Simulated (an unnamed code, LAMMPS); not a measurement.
# Glassy 60SiO2-40Na2O (mol %) (195 atoms): where an added charge goes, part 3 of 4

Aim: add and remove one electron in glassy 60SiO2-40Na2O (mol %) (195 atoms), with atoms held and relaxed, and read trapping energy and localisation.

unnamed code; Kohn-Sham DFT, PBE, PAW (set soft_2), plane waves.

The cell: 39 Si, 52 Na and 104 O. The quench rate of 20 K/ps is many orders above laboratory rates. The network of bonds at the start is that of the classical potential that made the cell. Sampling is at Γ alone, for a cell whose shortest periodic width is 13 Å.

So far. Step 6 (An extra electron, atoms relaxed): The relaxation converged after 2 steps, 0.00382 eV below its start, with a largest force component of 0.048 eV/Å. Step 6 (An extra electron, atoms relaxed): An extra electron, atoms relaxed: the energy stands 9.09 eV above that of the reference. An odd electron should give 1 μB; this run ended with the carrier shared between both spins.

## Step 7: An extra electron, levels at the relaxed geometry

A single point at the new geometry gives levels and spin density.

input.yaml reads:

```yaml
crystal:
  lattice:
    - [12.9957, 0.0, 0.0]
    - [0.0, 12.9957, 0.0]
    - [0.0, 0.0, 12.9957]
  atoms:
    - { symbol: Si, position: [0.14076, 0.3783, 0.90802] }
    - { symbol: Si, position: [0.78555, 0.71409, 0.14664] }
    - { symbol: Si, position: [0.35371, 0.37021, 0.4475] }
    - { symbol: Si, position: [0.43015, 0.89066, 0.15626] }
    - { symbol: Si, position: [0.58085, 0.25015, 0.02665] }
    - { symbol: Si, position: [0.37514, 0.94934, 0.76959] }
    [... 183 atom lines left out ...]
    - { symbol: O, position: [0.60598, 0.17247, 0.56804] }
    - { symbol: O, position: [0.22989, 0.94913, 0.33812] }
    - { symbol: O, position: [0.93347, 0.44176, 0.11659] }
    - { symbol: O, position: [0.46027, 0.44783, 0.24974] }
    - { symbol: O, position: [0.35161, 0.26038, 0.50508] }
    - { symbol: O, position: [0.2776, 0.4678, 0.4731] }
total_charge: -1
kpoints:
  mp_grid: { grid: [1, 1, 1] }
hamiltonian:
  xc: pbe
scf:
  occupations: { method: fermi_dirac, width: 0.01 }
  lower_state_search: "off"
output:
  forces: true
  stress: true
  populations: true
  dos:
    method: { smearing: { sigma: 0.15 } }
    de: 0.1
    projected: { site_lists: { Na: [Na], O: [O], Si: [Si] } }
  eigenvalues: true
  write_density: true
  write_potential: true
  volumetric_format: npy
magnetization:
  spin_polarized: true
  initial_magnetization: 1
```

Launch:

```console
> dft run input.yaml --threads 8 --pin off --max-ram 15872MiB --backend cpu --events-out ev --progress --plain --runs-dir out
```

Numbers of over 12 decimals in the logs are rounded to 6 here.

What it wrote:

```text
[...]
Crystal: 195 atoms, lattice volume = 2194.821 Å³
Basis set: ecut = 420 eV, 42931 PW (Γ), exchange–correlation on 180×180×180 points (8 copies of the dense FFT grid, shifted against one another)
Bands: 820, of which v1, the nominal top of the filled ones, is band 625 counted from 1 (624 counted from 0)
Symmetry: 1 space group operations
[...]
k-points: 1
[...]
Starting moments: Σ|m| = 1 μB on 195 of 195 sites
[...]
SCF iter   1: F=—  HF=-161372.951280 eV  |F-HF|=—  |Δ(HF+E_count)|=         —  Δρ=4.99e-2 (↑4.93e-2 ↓4.99e-2)  dr2=2.54e2  dr2_m=6.15e-3  M=1.000 μB ∫|m|=1.003 μB  β_m=1.00  ethr=3.10e-3  ⟨swp⟩=6.5  Hψ=6644  notcnv=0  defer=48
[...]
SCF iter  18: F=-161277.113576 eV  HF=-161277.113576 eV  |F-HF|=3.03e-9  |Δ(HF+E_count)|=   1.32e-8  Δρ=3.89e-7 (↑3.60e-7 ↓3.89e-7)  dr2=1.04e-8  dr2_m=1.98e-10  M=0.000 μB ∫|m|=0.000 μB  ethr=3.28e-12  ⟨swp⟩=5.0  Hψ=8112  notcnv=0
[...]
SCF 1 converged in 18 iterations: F = -161277.113576 eV  dr2 = 1.04e-8
[...]
SCF converged after 18 iterations
Magnetization: 0.0004 μB (624.5002 up, 624.4998 down)
Absolute magnetization: 0.0005 μB (∫|ρ↑−ρ↓|, with the PAW one-centre terms)
[...]
Per-site moments (μB) at R_I (Å): [(4.7465464409394796e-7, 0.663112), (3.1771605405332077e-7, 0.650575), (3.265408876500407e-7, 0.663516), (3.687684709894449e-7, 0.654844), (4.425874509749025e-7, 0.650350), [...]
Free energy (F): -161277.113576 eV
[...]
Internal energy: -161277.099713 eV  (E = F + TS)
E sigma→0 (E₀):  -161277.106644 eV
Entropy (-TS):   -0.013863 eV (-0.071 meV/atom)
Fermi energy:    9.092496 eV
[...]
--- Forces (eV/Å), atoms counted from 1 ---
  atom   1  Si     0.01475150    -0.02517428    -0.04101085
  atom   2  Si    -0.02208833     0.01099865     0.00217020
  atom   3  Si     0.02746515     0.01476878     0.01060125
  atom   4  Si     0.00607068    -0.01435689    -0.01834408
  atom   5  Si    -0.01292538    -0.01359894    -0.03473614
  atom   6  Si     0.00893047    -0.01179545     0.00229905
  atom   7  Si    -0.01186273     0.00952782     0.00969416
  atom   8  Si    -0.01068337    -0.00153259    -0.01607428
  atom   9  Si    -0.00152685     0.02713720     0.00022584
  atom  10  Si    -0.01893744    -0.02461966     0.01910826
  atom  11  Si    -0.02533735     0.01054984    -0.02230748
  atom  12  Si    -0.00493362     0.00504545    -0.02401047
  atom  13  Si    -0.02862630    -0.04931592    -0.01029204
  atom  14  Si    -0.01004696     0.01474282    -0.01080188
[...]
atom 194  O     -0.00976542    -0.01719463     0.00088506
  atom 195  O     -0.01056754     0.00158005    -0.01271887
  max |Σ_I F_I| component: 1.13e-4 eV/Å
--- Stress (GPa, compression-positive) ---
        9.381048       0.497030      -1.233925
        0.497030       7.514534      -0.322077
       -1.233925      -0.322076       8.759317
  P = ⅓ Tr σ = 8.5516 GPa (85.516 kbar)
--- Band table (eV) ---
[...]
--- Löwdin populations: 195 sites ---
  site symbol       q [e]    m [muB]
     0     Si      2.3053     0.0000
     1     Si      2.3630     0.0000
     2     Si      2.4319     0.0000
[...]
194      O      6.8150     0.0000
  spilling = 0.008660 (of n_electrons = 1249.000000)
```

Wall time 2.5 min (8 threads of Arm Neoverse V2, shared host); peak memory 7.6 GiB.

An extra electron, levels at the relaxed geometry: the energy stands 9.09 eV above that of the reference. An odd electron should give 1 μB; this run ended with the carrier shared between both spins.

The levels nearest the highest filled one (over half full), pooled over k-points and spins:

```csv
level less the highest filled one (eV),occupation
-3.41,1
-3.41,1
0,0.5
0,0.5
1.26,0
1.26,0
1.29,0
1.29,0
```

## Step 8: Neutral at the geometry of the electron

The neutral cell at the new geometry gives the energy of that geometry without the charge.

input.yaml reads:

```yaml
crystal:
  lattice:
    - [12.9957, 0.0, 0.0]
    - [0.0, 12.9957, 0.0]
    - [0.0, 0.0, 12.9957]
  atoms:
    [... the 195 atom lines of step 7 ...]
kpoints:
  mp_grid: { grid: [1, 1, 1] }
hamiltonian:
  xc: pbe
scf:
  occupations: { method: fermi_dirac, width: 0.025 }
output:
  forces: true
  stress: true
  populations: true
  dos:
    method: { smearing: { sigma: 0.15 } }
    de: 0.1
    projected: { site_lists: { Na: [Na], O: [O], Si: [Si] } }
  eigenvalues: true
```

What it wrote:

```text
[...]
Crystal: 195 atoms, lattice volume = 2194.821 Å³
Basis set: ecut = 420 eV, 42931 PW (Γ), exchange–correlation on 180×180×180 points (8 copies of the dense FFT grid, shifted against one another)
Bands: 819, of which v1, the nominal top of the filled ones, is band 624 counted from 1 (623 counted from 0)
Symmetry: 1 space group operations
[...]
k-points: 1
[...]
SCF iter   1: F=—  HF=-161286.268663 eV  |F-HF|=—  |Δ(HF+E_count)|=         —  Δρ=2.21e-3  dr2=1.73e-1  ethr=1.77e-3  ⟨swp⟩=6.0  Hψ=3386  notcnv=0  defer=49
[...]
SCF iter   9: F=—  HF=-161286.200942 eV  |F-HF|=—  |Δ(HF+E_count)|=   2.75e-7  Δρ=2.41e-6  dr2=1.02e-7  ethr=4.38e-11  ⟨swp⟩=2.0  Hψ=1035  notcnv=0  defer=188
SCF iter  10: F=-161286.200942 eV  HF=-161286.200942 eV  |F-HF|=7.60e-9  |Δ(HF+E_count)|=   2.08e-8  Δρ=5.84e-7  dr2=7.72e-9  ethr=8.01e-12  ⟨swp⟩=11.0  Hψ=3824  notcnv=0
SCF 1 converged in 10 iterations: F = -161286.200942 eV  dr2 = 7.72e-9
[...]
SCF converged after 10 iterations
Free energy (F): -161286.200942 eV
[...]
Internal energy: -161286.200942 eV  (E = F + TS)
E sigma→0 (E₀):  -161286.200942 eV
Fermi energy:    7.411336 eV
[...]
Σ components = -161286.200942   (vs F -161286.200942, Δ=0.00e0)
--- Forces (eV/Å), atoms counted from 1 ---
  atom   1  Si    -0.02045471     0.01627445     0.02386563
  atom   2  Si     0.00673208    -0.00510199     0.00184398
  atom   3  Si    -0.02559476    -0.00644677    -0.00455353
  atom   4  Si     0.00336646     0.00650901     0.01920009
[...]
atom 195  O      0.01772600    -0.00581099    -0.00032437
  max |Σ_I F_I| component: 7.94e-5 eV/Å
--- Stress (GPa, compression-positive) ---
        9.255336       0.501324      -1.264802
        0.501324       7.370524      -0.337041
       -1.264801      -0.337040       8.630810
  P = ⅓ Tr σ = 8.4189 GPa (84.189 kbar)
--- Band table (eV) ---
[...]
--- Löwdin populations: 195 sites ---
  site symbol       q [e]
     0     Si      2.2999
     1     Si      2.3591
     2     Si      2.4290
[...]
194      O      6.8131
  spilling = 0.008640 (of n_electrons = 1248.000000)
```

Run time: 51 s. Hardware: 8 threads; peak memory 4.1 GiB.

Neutral at the geometry of the electron: the energy stands 9.7e-4 eV above that of the reference.

## Step 9: An extra hole, atoms held

The electron count changes by one with the atoms held: a vertical process, on a uniform background, with spin and a narrow Fermi–Dirac smearing. Its energy against the neutral cell hangs on the program's zero of potential.

Edit input.yaml of step 8 so:

```diff
@@ -6,3 +6,4 @@
   atoms:
-    [... the 195 atom lines of step 7 ...]
+    [... the 195 atom lines of step 4 ...]
+total_charge: 1
 kpoints:
@@ -12,3 +13,4 @@
 scf:
-  occupations: { method: fermi_dirac, width: 0.025 }
+  occupations: { method: fermi_dirac, width: 0.01 }
+  lower_state_search: "off"
 output:
@@ -22 +24,7 @@
   eigenvalues: true
+  write_density: true
+  write_potential: true
+  volumetric_format: npy
+magnetization:
+  spin_polarized: true
+  initial_magnetization: 1
```

What it wrote:

```text
[...]
Crystal: 195 atoms, lattice volume = 2194.821 Å³
Basis set: ecut = 420 eV, 42931 PW (Γ), exchange–correlation on 180×180×180 points (8 copies of the dense FFT grid, shifted against one another)
Bands: 819, of which v1, the nominal top of the filled ones, is band 624 counted from 1 (623 counted from 0)
Symmetry: 1 space group operations
[...]
k-points: 1
[...]
Starting moments: Σ|m| = 1 μB on 195 of 195 sites
[...]
SCF iter   1: F=—  HF=-161393.065221 eV  |F-HF|=—  |Δ(HF+E_count)|=         —  Δρ=5.24e-2 (↑5.10e-2 ↓5.24e-2)  dr2=2.71e2  dr2_m=5.81e-1  M=1.000 μB ∫|m|=1.058 μB  β_m=1.00  ethr=3.10e-3  ⟨swp⟩=6.0  Hψ=6636  notcnv=0  defer=46
[...]
SCF iter   4: F=—  HF=-161301.857208 eV  |F-HF|=—  |Δ(HF+E_count)|=    1.56e1  Δρ=1.37e-2 (↑1.10e-2 ↓1.37e-2)  dr2=3.30e1  dr2_m=1.47e-1  M=1.000 μB ∫|m|=1.050 μB  β_m=0.30  ethr=3.10e-3  ⟨swp⟩=3.0  Hψ=2434  notcnv=0  defer=374
[...]
SCF iter  15: F=—  HF=-161291.589595 eV  |F-HF|=—  |Δ(HF+E_count)|=   6.05e-2  Δρ=2.92e-3 (↑1.69e-3 ↓2.92e-3)  dr2=1.22e0  dr2_m=2.19e-2  M=0.937 μB ∫|m|=1.005 μB  β_m=0.30  ethr=1.65e-4  ⟨swp⟩=2.0  Hψ=1590  notcnv=0  defer=374
[...]
spin-set hold released at iteration 15 (site moments' squared step at or under half its running peak, from the soft ceiling on): the magnetisation degrees of freedom join the quasi-Newton model from the next iteration; the mixer history was flushed
SCF iter  16: F=—  HF=-161291.599085 eV  |F-HF|=—  |Δ(HF+E_count)|=   9.49e-3  Δρ=6.84e-3 (↑1.29e-3 ↓6.84e-3)  dr2=1.91e0  dr2_m=2.01e-1  M=0.726 μB ∫|m|=0.865 μB  β_m=0.14  ethr=9.80e-5  ⟨swp⟩=2.0  Hψ=1273  notcnv=0  defer=374
[...]
SCF iter  19: F=—  HF=-161291.542717 eV  |F-HF|=—  |Δ(HF+E_count)|=   1.50e-3  Δρ=3.98e-3 (↑9.98e-4 ↓3.98e-3)  dr2=5.78e-1  dr2_m=9.75e-2  M=0.993 μB ∫|m|=1.079 μB  β_m=0.04  ethr=3.55e-5  ⟨swp⟩=1.0  Hψ=1264  notcnv=0  defer=374
[...]
SCF iter  49: F=-161291.504150 eV  HF=-161291.504150 eV  |F-HF|=3.35e-8  |Δ(HF+E_count)|=   1.31e-9  Δρ=1.04e-6 (↑1.26e-7 ↓1.04e-6)  dr2=4.00e-8  dr2_m=6.25e-9  M=0.992 μB ∫|m|=1.092 μB  β_m=0.28  ethr=2.30e-12  ⟨swp⟩=4.0  Hψ=6763  notcnv=0
SCF iter  50: F=-161291.504150 eV  HF=-161291.504150 eV  |F-HF|=4.83e-9  |Δ(HF+E_count)|=  2.62e-10  Δρ=4.27e-7 (↑9.09e-8 ↓4.27e-7)  dr2=6.66e-9  dr2_m=1.11e-9  M=0.992 μB ∫|m|=1.092 μB  ethr=2.30e-12  ⟨swp⟩=4.0  Hψ=5966  notcnv=0
SCF 1 converged in 50 iterations: F = -161291.504150 eV  dr2 = 6.66e-9
[...]
SCF converged after 50 iterations
Magnetization: 0.9921 μB (623.9961 up, 623.0039 down)
Absolute magnetization: 1.0937 μB (∫|ρ↑−ρ↓|, with the PAW one-centre terms)
[...]
Per-site moments (μB) at R_I (Å): [(-2.8694295962050725e-5, 0.662973), (-6.181879979225662e-5, 0.650469), (-8.189324210024149e-5, 0.663628), (5.998075928631751e-7, 0.654816), (-3.7614342990902887e-6, 0.650267), [...]
Free energy (F): -161291.504150 eV
[...]
Internal energy: -161291.488229 eV  (E = F + TS)
E sigma→0 (E₀):  -161291.496190 eV
Entropy (-TS):   -0.015922 eV (-0.082 meV/atom)
Fermi energy:    5.134190 eV
[...]
Σ components = -161291.504150   (vs F -161291.504150, Δ=0.00e0)
--- Forces (eV/Å), atoms counted from 1 ---
  atom   1  Si     0.01672213     0.25173134     0.06938251
  atom   2  Si    -0.09473066    -0.25088607    -0.02318629
  atom   3  Si     0.28434202     0.04577125    -0.10598972
  atom   4  Si     0.02393129    -0.07450609    -0.05251168
[...]
atom 195  O     -0.19015450    -0.06996566     0.06625677
  max |Σ_I F_I| component: 1.03e-4 eV/Å
--- Stress (GPa, compression-positive) ---
        9.620122       0.467144      -1.296572
        0.467144       7.743133      -0.292543
       -1.296571      -0.292541       9.068203
  P = ⅓ Tr σ = 8.8105 GPa (88.105 kbar)
--- Band table (eV) ---
[...]
--- Löwdin populations: 195 sites ---
  site symbol       q [e]    m [muB]
     0     Si      2.2983    -0.0003
     1     Si      2.3570    -0.0009
     2     Si      2.4275    -0.0006
[...]
194      O      6.8086     0.0061
  spilling = 0.008586 (of n_electrons = 1247.000000)
```

The job ended after 4.2 min (8 threads; peak memory 7.5 GiB; 33 min of CPU time).

An extra hole, atoms held: the energy stands 5.30 eV below that of the reference, with a moment of 0.99 μB.

The levels nearest the highest filled one (over half full), pooled over k-points and spins:

```csv
level less the highest filled one (eV),occupation
-0.0376,0.989
-0.0355,0.987
-0.0273,0.97
0,0.68
0.0124,0.379
4.01,0
4.01,0
5.27,0
```

Spin density in the ac plane at fractional y = 0.222, with atoms of Si and Na and O within 0.2 Å of it.

Values in e/Å³, 13 rows by 16 columns, each cell a mean:
```
0.00 0.00 0.00 0.00 0.00 0.00 0.00 0.00 0.00 0.00 0.00 0.00 0.00 0.00 0.00 0.00
0.00 0.00 0.00 0.00 0.00 0.00 0.00 0.00 0.00 0.00 0.00 0.00 0.00 0.00 0.00 0.00
0.00 0.00 0.00 0.00 0.00 0.00 0.00 0.00 0.00 0.00 0.01 0.00 0.00 0.01 0.01 0.00
0.00 0.01 0.03 0.00 0.00 0.00 0.00 0.00 0.00 0.00 0.01 0.01 0.00 0.00 0.00 0.00
0.00 0.03 0.10 0.00 0.00 0.00 0.00 0.00 0.00 0.00 0.00 0.00 0.00 0.00 0.00 0.00
0.00 0.01 0.01 0.00 0.00 0.00 0.00 0.00 0.00 0.00 0.00 0.00 0.00 0.00 0.00 0.00
0.00 0.00 0.00 0.00 0.00 0.00 0.00 0.00 0.00 0.00 0.00 0.00 0.00 0.00 0.00 0.00
0.00 0.00 0.00 0.00 0.00 0.00 0.00 0.00 0.00 0.00 0.00 0.00 0.00 0.00 0.00 0.00
0.00 0.00 0.00 0.00 0.00 0.00 0.00 0.00 0.00 0.00 0.00 0.00 0.00 0.00 0.00 0.00
0.00 0.00 0.00 0.00 0.00 0.00 0.00 0.00 0.00 0.00 0.00 0.00 0.00 0.00 0.00 0.00
0.00 0.00 0.00 0.00 0.00 0.00 0.00 0.00 0.00 0.00 0.00 0.00 0.00 0.00 0.00 0.00
0.00 0.02 0.03 0.00 0.00 0.00 0.00 0.00 0.00 0.00 0.00 0.00 0.00 0.00 0.00 0.00
0.00 0.02 0.01 0.00 0.00 0.00 0.00 0.00 0.00 0.00 0.00 0.00 0.00 0.00 0.00 0.00
```
Columns run along a (13.0 Å), rows up along c (13.0 Å). Atoms in or near the plane, at fractional coordinates: Si at (0.96, 0.88), Si at (0.23, 0.04), Si at (0.32, 0.26), Na at (0.50, 0.44), Na at (0.78, 0.62), Na at (0.01, 0.40), O at (0.13, 0.65), O at (0.88, 0.79), O at (0.11, 0.08), O at (0.71, 0.03), O at (0.66, 0.76).

## Step 10: An extra hole, atoms relaxed

The atoms now respond to the charge; the energy gained comes from screening by the atoms, from trapping if the charge localises, and from any strain left in the reference.

input.yaml, the sections that differ from step 9:

```yaml
output:
  forces: true
relax:
  f_tol: 0.05
  max_steps: 90
# crystal, total_charge, kpoints, hamiltonian, scf, magnetization: as in step 9
```

What it wrote:

```text
[...]
Crystal: 195 atoms, lattice volume = 2194.821 Å³
Basis set: ecut = 420 eV, 42931 PW (Γ), exchange–correlation on 180×180×180 points (8 copies of the dense FFT grid, shifted against one another)
Bands: 819, of which v1, the nominal top of the filled ones, is band 624 counted from 1 (623 counted from 0)
Symmetry: 1 space group operations
[...]
k-points: 1
[...]
Starting moments: Σ|m| = 1 μB on 195 of 195 sites
[...]
SCF iter   1: F=—  HF=-161393.065222 eV  |F-HF|=—  |Δ(HF+E_count)|=         —  Δρ=5.24e-2 (↑5.10e-2 ↓5.24e-2)  dr2=2.71e2  dr2_m=5.81e-1  M=1.000 μB ∫|m|=1.058 μB  β_m=1.00  ethr=3.10e-3  ⟨swp⟩=6.0  Hψ=6636  notcnv=0  defer=46
[...]
SCF iter   4: F=—  HF=-161301.857200 eV  |F-HF|=—  |Δ(HF+E_count)|=    1.56e1  Δρ=1.37e-2 (↑1.10e-2 ↓1.37e-2)  dr2=3.30e1  dr2_m=1.47e-1  M=1.000 μB ∫|m|=1.050 μB  β_m=0.30  ethr=3.10e-3  ⟨swp⟩=3.0  Hψ=2434  notcnv=0  defer=374
[...]
SCF iter  15: F=—  HF=-161291.589611 eV  |F-HF|=—  |Δ(HF+E_count)|=   6.05e-2  Δρ=2.92e-3 (↑1.69e-3 ↓2.92e-3)  dr2=1.22e0  dr2_m=2.18e-2  M=0.937 μB ∫|m|=1.005 μB  β_m=0.30  ethr=1.65e-4  ⟨swp⟩=2.0  Hψ=1590  notcnv=0  defer=374
[...]
SCF iter  19: F=—  HF=-161291.542726 eV  |F-HF|=—  |Δ(HF+E_count)|=   1.50e-3  Δρ=3.98e-3 (↑9.98e-4 ↓3.98e-3)  dr2=5.78e-1  dr2_m=9.75e-2  M=0.993 μB ∫|m|=1.079 μB  β_m=0.04  ethr=3.55e-5  ⟨swp⟩=1.0  Hψ=1264  notcnv=0  defer=374
[...]
SCF iter  39: F=-161291.504140 eV  HF=-161291.504150 eV  |F-HF|=1.05e-5  |Δ(HF+E_count)|=   3.88e-7  Δρ=1.83e-5 (↑3.59e-6 ↓1.83e-5)  dr2=1.24e-5  dr2_m=2.06e-6  M=0.992 μB ∫|m|=1.092 μB  β_m=0.20  ethr=5.70e-10  ⟨swp⟩=1.0  Hψ=3541  notcnv=0
SCF iter  40: F=-161291.504148 eV  HF=-161291.504150 eV  |F-HF|=1.98e-6  |Δ(HF+E_count)|=  5.82e-11  Δρ=7.92e-6 (↑3.11e-6 ↓7.92e-6)  dr2=2.41e-6  dr2_m=4.80e-7  M=0.992 μB ∫|m|=1.092 μB  ethr=5.70e-10  ⟨swp⟩=1.0  Hψ=2909  notcnv=0
SCF 1 converged in 40 iterations: F = -161291.504148 eV  dr2 = 2.41e-6
[...]
relax step   1: F+E_penalty+E_count = -161291.50414833 eV  Δ(F+E_penalty+E_count) = +0.000e0 eV  max|allowed force component| = 7.322e-1 eV/Å  Δτ_max = 0.0000 Å  (40 SCF iters, dr2 threshold 6.25e-5 eV, accepted)
[... from here on, the SCF cycles and remarks between the steps are left out ...]
relax step   2: F+E_penalty+E_count = -161291.58221148 eV  Δ(F+E_penalty+E_count) = -7.806e-2 eV  max|allowed force component| = 7.215e-1 eV/Å  Δτ_max = 0.0197 Å  (18 SCF iters, dr2 threshold 3.35e-5 eV, accepted)
relax step   3: F+E_penalty+E_count = -161291.68009602 eV  Δ(F+E_penalty+E_count) = -9.788e-2 eV  max|allowed force component| = 4.569e-1 eV/Å  Δτ_max = 0.0667 Å  (17 SCF iters, dr2 threshold 3.25e-5 eV, accepted)
relax step   4: F+E_penalty+E_count = -161291.70452977 eV  Δ(F+E_penalty+E_count) = -2.443e-2 eV  max|allowed force component| = 3.063e-1 eV/Å  Δτ_max = 0.0238 Å  (12 SCF iters, dr2 threshold 8.37e-5 eV, accepted)
relax step   5: F+E_penalty+E_count = -161291.60742408 eV  Δ(F+E_penalty+E_count) = +9.711e-2 eV  max|allowed force component| = 3.657e-1 eV/Å  Δτ_max = 0.2000 Å  (17 SCF iters, dr2 threshold 3.76e-5 eV, rejected (line search))
relax step   6: F+E_penalty+E_count = -161291.73672072 eV  Δ(F+E_penalty+E_count) = -3.219e-2 eV  max|allowed force component| = 9.096e-2 eV/Å  Δτ_max = 0.0529 Å  (19 SCF iters, accepted)
relax step   7: F+E_penalty+E_count = -161291.74238351 eV  Δ(F+E_penalty+E_count) = -5.663e-3 eV  max|allowed force component| = 9.019e-2 eV/Å  Δτ_max = 0.0162 Å  (18 SCF iters, accepted)
relax step   8: F+E_penalty+E_count = -161291.74789246 eV  Δ(F+E_penalty+E_count) = -5.509e-3 eV  max|allowed force component| = 6.335e-2 eV/Å  Δτ_max = 0.0166 Å  (13 SCF iters, accepted)
relax step   9: F+E_penalty+E_count = -161291.75211986 eV  Δ(F+E_penalty+E_count) = -4.227e-3 eV  max|allowed force component| = 3.697e-2 eV/Å  Δτ_max = 0.0252 Å  (17 SCF iters, accepted)
SCF converged after 17 iterations
Magnetization: 0.9995 μB (623.9997 up, 623.0003 down)
Absolute magnetization: 1.1000 μB (∫|ρ↑−ρ↓|, with the PAW one-centre terms)
[...]
Per-site moments (μB) at R_I (Å): [(-3.2574681562927056e-6, 0.661637), (-9.630599389737807e-6, 0.650453), (-3.5104444126407554e-5, 0.660674), (2.6300454337084335e-8, 0.654940), (1.776535038706835e-8, 0.650342), [...]
Free energy (F): -161291.752120 eV
[...]
Internal energy: -161291.746076 eV  (E = F + TS)
E sigma→0 (E₀):  -161291.749098 eV
Entropy (-TS):   -0.006044 eV (-0.031 meV/atom)
Fermi energy:    5.481409 eV
[...]
Σ components = -161291.752120   (vs F -161291.752120, Δ=0.00e0)
--- Forces (eV/Å), atoms counted from 1 ---
  atom   1  Si    -0.01135012     0.02094707    -0.02278374
  atom   2  Si    -0.00405656    -0.02370822     0.00051324
  atom   3  Si     0.01396913     0.01440195    -0.01742438
  atom   4  Si    -0.01526298    -0.02321417     0.01892266
[...]
atom 195  O     -0.01560377    -0.02478361     0.02923352
  max |Σ_I F_I| component: 2.06e-4 eV/Å
--- Relaxed structure (9 steps of the walk, 8 accepted, 0 SCFs on fresh bases) ---
  F+E_penalty+E_count = -161291.75211986 eV   max|allowed force component| = 3.697e-2 eV/Å
  atoms:
    - { symbol: Si, position: [0.140529, 0.379475, 0.908815] }
    - { symbol: Si, position: [0.785025, 0.713887, 0.146289] }
    - { symbol: Si, position: [0.356170, 0.369584, 0.446310] }
    - { symbol: Si, position: [0.429647, 0.889426, 0.155628] }
[...]
- { symbol: O, position: [0.274281, 0.461751, 0.472641] }
```

Run time: 13 min. Hardware: 8 threads; peak memory 7.4 GiB; 1.7 h of CPU time.

The relaxation converged after 9 steps, 0.248 eV below its start, with a largest force component of 0.037 eV/Å.

An extra hole, atoms relaxed: the energy stands 5.55 eV below that of the reference, with a moment of 1.00 μB.

(Continued in part 4 of 4.)

[Logs are printed without paths, hosts, clocks, repeated set-up lines and the standing remarks that a program may print on its own settings, such as how far it seeks lower states.]

[Hosts, paths, dates, database ids (printed as entryN), source tags and the programs' standing remarks are cut or masked in the printed files.]
